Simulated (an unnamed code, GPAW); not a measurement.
# Geometry or basis: what sets the conductance of propane-1,3-diamine between two Au chains, part 2 of 4

Wanted: T(E) of propane-1,3-diamine between two Au chains at a relaxed geometry in two programs, beside the unrelaxed structure.

GPAW 26.7.0 and the unnamed code; unnamed-code plane waves; relaxation of the junction with the lead ends held (the session's first sound run).

So far. Step 2 (Relaxing the atoms): The relaxation lowered the energy of the cell by 1.72 eV.

## Step 3: Plane waves, PBE

A plane-wave run comes first: its basis does not favour the atoms, so it serves as the reference for the orbital bases.

This step: unnamed-code plane waves; Landauer transmission by layers, zero bias (unnamed code).

input.yaml reads:

```yaml
crystal:
  lattice:
    - [9.9493827941, 0.0, 0.0]
    - [0.0, 9.0, 0.0]
    - [0.0, 0.0, 36.9935562245]
  atoms:
    - { symbol: Au, position: [0.5, 0.5, 0.0351412552] }
    - { symbol: Au, position: [0.5, 0.5, 0.1054237656] }
    - { symbol: Au, position: [0.5, 0.5, 0.175706276] }
    - { symbol: Au, position: [0.5, 0.5, 0.2459887864] }
    - { symbol: Au, position: [0.6120188996, 0.5023036702, 0.3105048169] }
    - { symbol: Au, position: [0.5282281382, 0.4999194535, 0.3755697043] }
    - { symbol: H, position: [0.3809969513, 0.4122729374, 0.43128407] }
    - { symbol: H, position: [0.3889444247, 0.5939643822, 0.4319879566] }
    - { symbol: "N", position: [0.4467489041, 0.4998227581, 0.4316875503] }
    - { symbol: H, position: [0.591416189, 0.3915784947, 0.4633940662] }
    - { symbol: H, position: [0.6007787565, 0.5873512819, 0.463988943] }
    - { symbol: C, position: [0.5306207027, 0.4932241753, 0.4649670689] }
    - { symbol: H, position: [0.374825548, 0.4035042774, 0.4995341482] }
    - { symbol: H, position: [0.3867506305, 0.5994158479, 0.5004811785] }
    - { symbol: C, position: [0.4470901477, 0.4965236409, 0.5000333891] }
    - { symbol: C, position: [0.5298463401, 0.4874959767, 0.5351660495] }
    - { symbol: H, position: [0.6025567359, 0.5790815234, 0.5367654522] }
    - { symbol: H, position: [0.5877787038, 0.3837069755, 0.5362605355] }
    - { symbol: "N", position: [0.445489883, 0.4937863354, 0.5683690731] }
    - { symbol: H, position: [0.3907045851, 0.5901251782, 0.5686100732] }
    - { symbol: H, position: [0.3770102593, 0.4088767465, 0.5680925868] }
    - { symbol: Au, position: [0.5256575325, 0.4824542157, 0.6244759807] }
    - { symbol: Au, position: [0.6077685138, 0.464685819, 0.6896226996] }
    - { symbol: Au, position: [0.5, 0.5, 0.7540112136] }
    - { symbol: Au, position: [0.5, 0.5, 0.824293724] }
    - { symbol: Au, position: [0.5, 0.5, 0.8945762344] }
    - { symbol: Au, position: [0.5, 0.5, 0.9648587448] }
kpoints:
  mp_grid: { grid: [1, 1, 2] }
hamiltonian:
  xc: pbe
scf:
  occupations: { method: fermi_dirac, width: 0.1 }
output:
  transmission:
    leads: [[0, 1]]
    e_range: [-2, 2]
    de: 0.025
    kmesh: [1, 1]
    reduced_basis: true
  write_potential: true
  write_density: true
  volumetric_format: npy
```

Launch:

```
dft run input.yaml --threads 4 --pin off --max-ram 8192MiB --backend cpu --events-out ev --progress --plain --runs-dir out
```

Numbers of over 12 decimals in the logs are rounded to 6 here.

What it wrote:

```text
[...]
Crystal: 27 atoms, lattice volume = 3312.567 Å³
Basis set: ecut = 420 eV, 64757 PW (Γ)
Bands: 157, of which v1, the nominal top of the filled ones, is band 130 counted from 1 (129 counted from 0)
Symmetry: 1 space group operations
[...]
k-points: 2
[...]
SCF iter   1: F=—  HF=-159458.698076 eV  |F-HF|=—  |Δ(HF+E_count)|=         —  Δρ=3.57e-3  dr2=4.32e0  ethr=1.77e-3  ⟨swp⟩=8.5  Hψ=1412  notcnv=0  defer=8
[...]
SCF iter  12: F=-159458.023147 eV  HF=-159458.023147 eV  |F-HF|=2.00e-8  |Δ(HF+E_count)|=   2.50e-7  Δρ=8.02e-7  dr2=6.11e-8  ethr=3.85e-11  ⟨swp⟩=19.5  Hψ=1558  notcnv=0
SCF 1 converged in 12 iterations: F = -159458.023147 eV  dr2 = 6.11e-8
[...]
transmission: 47 of 282 steps passed
transmission: 94 of 282 steps passed
[...]
transmission: 282 of 282 steps passed
WARN: The output density's exchange-correlation potential varies sharply where the density is thin. Do not read a vacuum level from v_tot or v_xc, or from such a field of the output density. On a cell that repeats whose density bears no net charge and no dipole along the vacuum's axis use v_es (v_loc + v_h of the components); under efield.dipole_correction with no amplitude use v_es + v_field, which holds any externa [...]
SCF converged after 12 iterations
Free energy (F): -159458.023147 eV
[...]
Internal energy: -159457.665310 eV  (E = F + TS)
E sigma→0 (E₀):  -159457.844228 eV
Entropy (-TS):   -0.357838 eV (-13.253 meV/atom)
Fermi energy:    -3.590338 eV
[...]
--- Band table (eV) ---
  k-point 0: bands = [... 126 lower, -3.9938, -3.8610, -3.8154, -3.7987, -3.5208, -2.7487, -1.9721, -1.3054, ... 23 higher]
  k-point 1: bands = [... 126 lower, -4.0031, -3.8626, -3.8162, -3.7987, -3.5052, -2.7739, -1.9178, -1.4794, ... 23 higher]
--- Transmission ---
  basis      : 795 plane waves across, 47 finite elements along
  points     : 1, standing for a mesh of 1 x 1
  filling    : by the input's occupations and mesh, since the crystals that have channels conduct as metals do. If one of these is a semiconductor, that mesh has misplaced its level
  energies   : 161 from -2.000000 to 2.000000 eV about the Fermi level, 0.025000 eV apart; the leads are filled to 0.000000 eV, and channels, transmission and decay are at 0.000000 eV
  crystal 0  : Au1, at the sites [0, 1], period 2.6000 Å, over 20.80 Å; its Hamiltonian steps by up to 33.0 meV: too much for a lead, lay more layers or, if its atoms are ordered, name the step of that order
    offset         : up to 0.0000 Å between an atom of the period and one for which it stands
    filled         : 103.9 meV over the level at which it is neutral
    channels       : 1.000000e0 a spin
    conductance    : 8.8408e13 S/m² at 300 K; may be off by some 0.0 % by where its bands' edges are placed, 72.4 % from the distance to neutral
  junction   : crystal 0 to crystal 0, 0.70 to 35.09 Å
    transmission   : 1.762852e-3 a spin
    error estimate : 8.800427e-8 a spin from the reduction of the transverse basis, at the most 1.521035e-4 at -1.450000 eV
    conductance    : 1.5365e11 S/m² at 300 K (1.5385e11 on every other energy)
    error estimate : 0.1 % from the energy spacing and 0.0 % from band edges of the leads and from resonances (wavevectors taken as independent; lower de), 0.0 % from the reduction of the transverse basis, 7.0 % from the steps of its leads' Hamiltonians or their offsets (lay more layers), 19.8 % from the distance to neutral
    resistance     : 6.4968e0 Ω µm² beyond half of each lead's own
```

It took 3.4 min on 4 threads of Arm Neoverse V1, shared host; peak memory 4.9 GiB; 10 min of CPU time.

Numbers from this step:

| Quantity | Value |
| --- | --- |
| free energy | -159458.0231 eV |
| lead level | 0 eV from the Fermi level |
| transmission at the Fermi level (one spin) | 0.001763 |
| open channels of the lead at the Fermi level (one spin) | 1 |
| step of the potential along the lead | 33 meV |
| offset of the lead | 0 Å |
| filling of the lead less its bulk value, in size | 103.9 meV |
| conductance | 0.001776 G₀ |

One spin. The transmission, zone mean by energy, zero at the Fermi level:

energy (eV), transmission, zone mean and a bar:
```
   -2.000      0.026 ######
   -1.900      0.025 ######
   -1.800      0.036 #########
   -1.775      0.039 #########
   -1.700      0.002 
   -1.600      0.011 ##
   -1.550      0.024 ######
   -1.500      0.004 #
   -1.450      0.095 #######################
   -1.400      0.027 ######
   -1.300      0.002 
   -1.200      0.008 ##
   -1.125      0.121 ##############################
   -1.100      0.028 #######
   -1.000      0.007 #
   -0.900      0.005 #
   -0.800      0.003 
   -0.700      0.003 
   -0.600      0.002 
   -0.500      0.002 
   -0.400      0.002 
   -0.300      0.002 
   -0.200      0.003 
   -0.100      0.002 
    0.000      0.002 
    0.100      0.002 
    0.200      0.002 
    0.300      0.002 
    0.400      0.002 
    0.500      0.002 
    0.600      0.002 
    0.700      0.002 
    0.800      0.002 
    0.900      0.002 
    1.000      0.003 
    1.100      0.003 
    1.200      0.004 #
    1.300      0.005 #
    1.400      0.006 #
    1.500      0.009 ##
    1.600      0.012 ###
    1.700      0.018 ####
    1.800      0.029 #######
    1.900      0.050 ############
    2.000      0.098 ########################
```

One spin. Open channels, zone mean against energy, zero at the Fermi level:

energy (eV), open channels, zone mean and a bar from the least value:
```
   -2.000       3.00 ############
   -1.900       3.00 ############
   -1.800       3.00 ############
   -1.700       3.00 ############
   -1.600       3.00 ############
   -1.500       3.00 ############
   -1.400       5.00 ########################
   -1.300       5.00 ########################
   -1.200       5.00 ########################
   -1.100       6.00 ##############################
   -1.000       6.00 ##############################
   -0.900       4.00 ##################
   -0.800       4.00 ##################
   -0.700       4.00 ##################
   -0.600       4.00 ##################
   -0.500       4.00 ##################
   -0.400       4.00 ##################
   -0.300       4.00 ##################
   -0.200       3.00 ############
   -0.100       1.00 
    0.000       1.00 
    0.100       1.00 
    0.200       1.00 
    0.300       1.00 
    0.400       1.00 
    0.500       1.00 
    0.600       1.00 
    0.700       1.00 
    0.800       1.00 
    0.900       1.00 
    1.000       1.00 
    1.100       1.00 
    1.200       1.00 
    1.300       1.00 
    1.400       1.00 
    1.500       1.00 
    1.600       1.00 
    1.700       1.00 
    1.800       1.00 
    1.900       1.00 
    2.000       1.00
```

Crystal 0, spin -, k parallel (0, 0); distinct values, listed up to 1.5 1/Å. Im kz of the slowest decaying states against energy, zero at the Fermi level:

| energy (eV) | decay 1 (Å⁻¹) | decay 2 (Å⁻¹) | decay 3 (Å⁻¹) | decay 4 (Å⁻¹) |
| --- | --- | --- | --- | --- |
| -2.000 | 0.620 | 0.704 | 0.704 | 1.43 |
| -1.800 | 0.549 | 0.575 | 0.575 | 1.42 |
| -1.600 | 0.376 | 0.377 | 0.465 | 1.40 |
| -1.400 | 0.359 | 1.38 | 1.40 | 1.40 |
| -1.200 | 0.197 | 1.36 | 1.38 | 1.38 |
| -1.000 | 1.34 | 1.36 | 1.36 | 1.46 |
| -0.800 | 0.357 | 0.357 | 1.32 | 1.34 |
| -0.600 | 0.535 | 0.535 | 1.31 | 1.32 |
| -0.400 | 0.646 | 0.646 | 1.29 | 1.30 |
| -0.200 | 0.109 | 0.728 | 1.27 | 1.28 |
| 0.000 | 0.123 | 0.124 | 0.254 | 0.792 |
| 0.200 | 0.197 | 0.198 | 0.342 | 0.844 |
| 0.400 | 0.244 | 0.245 | 0.410 | 0.888 |
| 0.600 | 0.279 | 0.280 | 0.465 | 0.926 |
| 0.800 | 0.306 | 0.306 | 0.511 | 0.959 |
| 1.000 | 0.326 | 0.327 | 0.550 | 0.988 |
| 1.200 | 0.342 | 0.342 | 0.584 | 1.01 |
| 1.400 | 0.354 | 0.354 | 0.614 | 1.04 |
| 1.600 | 0.362 | 0.362 | 0.640 | 1.06 |
| 1.800 | 0.366 | 0.367 | 0.663 | 1.05 |
| 2.000 | 0.368 | 0.369 | 0.683 | 1.02 |

Crystal 0, spin -, k parallel (0, 0). The Re kz of states that move upwards by energy, zero at the Fermi level:

| energy (eV) | channel 1 (Å⁻¹) | channel 2 (Å⁻¹) | channel 3 (Å⁻¹) | channel 4 (Å⁻¹) | channel 5 (Å⁻¹) | channel 6 (Å⁻¹) |
| --- | --- | --- | --- | --- | --- | --- |
| -2.000 | -0.692 | -0.692 | 0.643 | - | - | - |
| -1.800 | -0.628 | -0.627 | 0.671 | - | - | - |
| -1.600 | -0.568 | -0.567 | 0.700 | - | - | - |
| -1.400 | -0.510 | -0.509 | 0.290 | 0.291 | 0.732 | - |
| -1.200 | -0.453 | -0.453 | 0.616 | 0.616 | 0.766 | - |
| -1.000 | -0.396 | -0.396 | 0.230 | 0.806 | 0.937 | 0.937 |
| -0.800 | -0.338 | -0.337 | 0.380 | 0.854 | - | - |
| -0.600 | -0.276 | -0.275 | 0.483 | 0.917 | - | - |
| -0.400 | -0.205 | -0.204 | 0.562 | 1.01 | - | - |
| -0.200 | -0.108 | -0.107 | 0.625 | - | - | - |
| 0.000 | 0.675 | - | - | - | - | - |
| 0.200 | 0.715 | - | - | - | - | - |
| 0.400 | 0.749 | - | - | - | - | - |
| 0.600 | 0.779 | - | - | - | - | - |
| 0.800 | 0.805 | - | - | - | - | - |
| 1.000 | 0.829 | - | - | - | - | - |
| 1.200 | 0.852 | - | - | - | - | - |
| 1.400 | 0.873 | - | - | - | - | - |
| 1.600 | 0.893 | - | - | - | - | - |
| 1.800 | 0.913 | - | - | - | - | - |
| 2.000 | 0.932 | - | - | - | - | - |

The electrostatic potential energy of an electron (with the applied field's), less the Fermi level, planar mean oscillates, so the rows of the table below give means over windows of 2.37 Å about each position, cut where the curve ends. Its first 14 maxima inside the range that stand out by 2 % of the span (Å: eV): 2.7: 6.03, 5.2: 5.97, 7.7: 5.84, 10.2: 5.31, 12.6: 4.87, 14.9: 3.73, 16.6: 2.54, 17.9: 2.50, 19.1: 2.50, 20.4: 2.53, 22.0: 3.72, 24.4: 4.87, 26.8: 5.31, 29.3: 5.84. Its first 14 minima: 1.3: 4.58, 3.8: 4.54, 6.5: 4.48, 9.2: 4.18, 11.5: 3.77, 14.1: 2.93, 16.0: 1.89, 17.2: 1.54, 18.5: 1.49, 19.8: 1.54, 21.0: 1.88, 22.9: 2.93, 25.5: 3.77, 27.8: 4.18.

Electrostatic potential energy of an electron (with the applied field's), less the Fermi level, planar mean against z; means over each step:

| z (Å) | electrostatic potential energy of an electron (with the applied field's), less the Fermi level, planar mean (eV) |
| --- | --- |
| 1.19 | 5.26 |
| 3.56 | 5.24 |
| 5.93 | 5.22 |
| 8.29 | 5.08 |
| 10.67 | 4.56 |
| 13.04 | 3.99 |
| 15.41 | 2.92 |
| 17.77 | 2.01 |
| 20.14 | 2.14 |
| 22.52 | 3.30 |
| 24.89 | 4.28 |
| 27.25 | 4.72 |
| 29.62 | 5.19 |
| 32.00 | 5.32 |
| 34.37 | 5.38 |
| 36.74 | 5.16 |

The valence density, planar mean oscillates, so the rows of the table below give means over windows of 2.44 Å about each position, cut where the curve ends. Its first 14 maxima inside the range that stand out by 2 % of the span (Å: e/Å³): 1.3: 0.191, 3.8: 0.190, 6.5: 0.192, 9.0: 0.189, 11.5: 0.191, 13.9: 0.192, 16.0: 0.0768, 17.2: 0.0637, 18.5: 0.0633, 19.8: 0.0637, 21.0: 0.0768, 23.1: 0.192, 25.5: 0.191, 28.0: 0.189. Its first 14 minima: 2.7: 0.0140, 5.2: 0.0136, 7.8: 0.0142, 10.4: 0.0178, 12.7: 0.0191, 15.1: 0.0182, 16.6: 0.0450, 17.9: 0.0404, 19.1: 0.0403, 20.4: 0.0452, 21.9: 0.0182, 24.3: 0.0190, 26.6: 0.0180, 29.2: 0.0142.

The valence density, planar mean by z; means over each step:

z (Å), valence density, planar mean (e/Å³) and a bar from the least value:
```
     1.22      0.086 ############################
     3.66      0.086 ############################
     6.10      0.085 ############################
     8.54      0.085 ###########################
    10.98      0.088 ##############################
    13.42      0.089 ##############################
    15.86      0.047 
    18.30      0.050 ##
    20.74      0.052 ####
    23.18      0.088 #############################
    25.62      0.088 #############################
    28.06      0.087 #############################
    30.50      0.086 ############################
    32.94      0.086 ############################
    35.38      0.086 ############################
```

The largest of the program's own error estimates on the conductance is 20 %. T at the Fermi level is 0.00176; the potential still steps by 33 meV from one lead period to the next, more than the program accepts for a lead, so the cell is too short for a firm reference, and the program's own error estimates apply.

[end of part 2 of 4]

[Logs are printed without paths, hosts, clocks, repeated set-up lines and the standing remarks that a program may print on its own settings, such as how far it seeks lower states.]

[Hosts, paths, dates, database ids (printed as entryN), source tags and the programs' standing remarks are cut or masked in the printed files.]
